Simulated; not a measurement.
## Interface layers in ZrN/MoS2/ZrN: the strained electrode

PBE+D3(BJ) DFT, plane waves, PAW files.

Symmetry: R-3m, No. 166, trigonal system. The conventional cell has a = 3.170 Å, b = 3.170 Å, c = 8.109 Å, α = 90.00°, β = 90.00°, γ = 120.00°. Nearest to Zr lie 6 N at 2.28 Å. Nearest to N lie 6 Zr at 2.28 Å. Farther neighbours and most contacts between anions are not listed.

This run has no spin polarisation although its electron count is odd.

Step by step:

| step | energy less that of the first step (eV) | largest force component (eV/Å) | pressure (GPa) | volume (Å³) |
| --- | --- | --- | --- | --- |
| 1 | 0.0000 | 0.0000 | 1.91 | 70.57 |
| 2 | -0.0069 | 0.0000 | 8.59 | 68.95 |
| 3 | -0.0171 | 0.0000 | 5.30 | 69.73 |
| 4 | -0.0171 | 0.0000 | 5.37 | 69.71 |
| 5* | -0.0153 | 0.0000 | 5.33 | 69.71 |
| 6 | -0.0153 | 0.0000 | 5.38 | 69.70 |
| 7* | -0.0153 | 0.0000 | 5.38 | 69.70 |

Relaxation steps marked * repeat the geometry before them on a plane-wave basis chosen anew for their cell, so energy and pressure can jump there.

The run keeps the 36 symmetry operations that it works with, so distortions that break them were not tested.

| conventional cell, symmetrised | before | after | change |
| --- | --- | --- | --- |
| a (Å) | 3.170 | 3.170 | +0.0 % |
| b (Å) | 3.170 | 3.170 | +0.0 % |
| c (Å) | 8.109 | 8.009 | -1.2 % |
| volume (Å³/atom) | 11.76 | 11.62 | -1.2 % |

Final coordinates:

```cif
data_structure
_symmetry_space_group_name_H-M 'P 1'
_symmetry_Int_Tables_number 1
_cell_length_a 3.1700
_cell_length_b 3.1700
_cell_length_c 8.0088
_cell_angle_alpha 90.000
_cell_angle_beta 90.000
_cell_angle_gamma 120.000
_cell_volume 69.70
loop_
_atom_site_label
_atom_site_type_symbol
_atom_site_fract_x
_atom_site_fract_y
_atom_site_fract_z
_atom_site_occupancy
Zr1 Zr 0.00000 0.00000 0.00000 1
N2 N 0.33333 0.66667 0.16667 1
Zr3 Zr 0.66667 0.33333 0.33333 1
N4 N 0.00000 0.00000 0.50000 1
Zr5 Zr 0.33333 0.66667 0.66667 1
N6 N 0.66667 0.33333 0.83333 1
```

Numbers from this step:

```yaml
free_energy: -13716.4799 eV
fermi_energy: 18.35 eV
pressure: 5.376 GPa
```

Q: Write an input that reproduces this.

The system, level and task follow from the heading and the kind of results. Meshes, cutoffs and thresholds can't be read from the results; these are the ones that the run used.

input.yaml reads:

```yaml
crystal:
  lattice:
    - [3.17, 0.0, 0.0]
    - [-1.585, 2.74530053, 0.0]
    - [0.0, 0.0, 8.109219576]
  atoms:
    - { symbol: Zr, position: [0.0, 0.0, 0.0] }
    - { symbol: "N", position: [0.3333333333, 0.6666666667, 0.1666666667] }
    - { symbol: Zr, position: [0.6666666667, 0.3333333333, 0.3333333333] }
    - { symbol: "N", position: [0.0, 0.0, 0.5] }
    - { symbol: Zr, position: [0.3333333333, 0.6666666667, 0.6666666667] }
    - { symbol: "N", position: [0.6666666667, 0.3333333333, 0.8333333333] }
kpoints:
  mp_grid: { grid: [12, 12, 4] }
scf:
  occupations: { method: fermi_dirac, width: 0.1 }
  max_iter: 150
hamiltonian:
  xc: pbe
  dispersion: d3bj
relax:
  f_tol: 0.01
  max_steps: 40
  cell: { fix: [a, b, angles] }
```

Run with:

```console
$ dft run input.yaml --threads 8 --pin off --max-ram 24576MiB --backend cpu --events-out ev --progress --plain --runs-dir out
```

Measured cost of this study's runs, whether or not they are used above (cutoff 420 eV), all on 8 threads of Arm Neoverse V2, shared host:

| run | level | formula | atoms | k-mesh | wall time |
| --- | --- | --- | --- | --- | --- |
| cell relaxation | PBE+D3(BJ) | ZrN | 6 | 12×12×4 | 5.2 s |
| relaxation of atoms | PBE+D3(BJ) | Zr2MoS2N2 | 14 | 8×8×1 | 28 s |
| SCF, transmission and DOS | PBE | Zr7MoS2N8 | 36 | 12×12×1 | 100 s |
| SCF and transmission | PBE | Zr7MoS2N8 | 36 | 12×12×1 | 2.1 min |
| relaxation of atoms | PBE+D3(BJ) | Zr2TiMoS2N2 | 16 | 8×8×1 | 60 s |
| SCF, transmission and DOS | PBE | Zr7TiMoS2N8 | 38 | 12×12×1 | 99 s |
| SCF and transmission | PBE | Zr7TiMoS2N8 | 38 | 12×12×1 | 2.1 min |
| relaxation of atoms | PBE+D3(BJ), spin-polarised | Zr4CrMo2S4N4 | 15 | 8×8×1 | 2.5 min |
| SCF, transmission and DOS | PBE, spin-polarised | Zr14CrMo2S4N16 | 37 | 12×12×1 | 6.5 min |
| SCF and transmission | PBE, spin-polarised | Zr14CrMo2S4N16 | 37 | 12×12×1 | 7.3 min |

[Logs are printed without paths, hosts, clocks, repeated set-up lines and the standing remarks that a program may print on its own settings, such as how far it seeks lower states.]

[Hosts, paths, dates, database ids (printed as entryN), source tags and the programs' standing remarks are cut or masked in the printed files.]
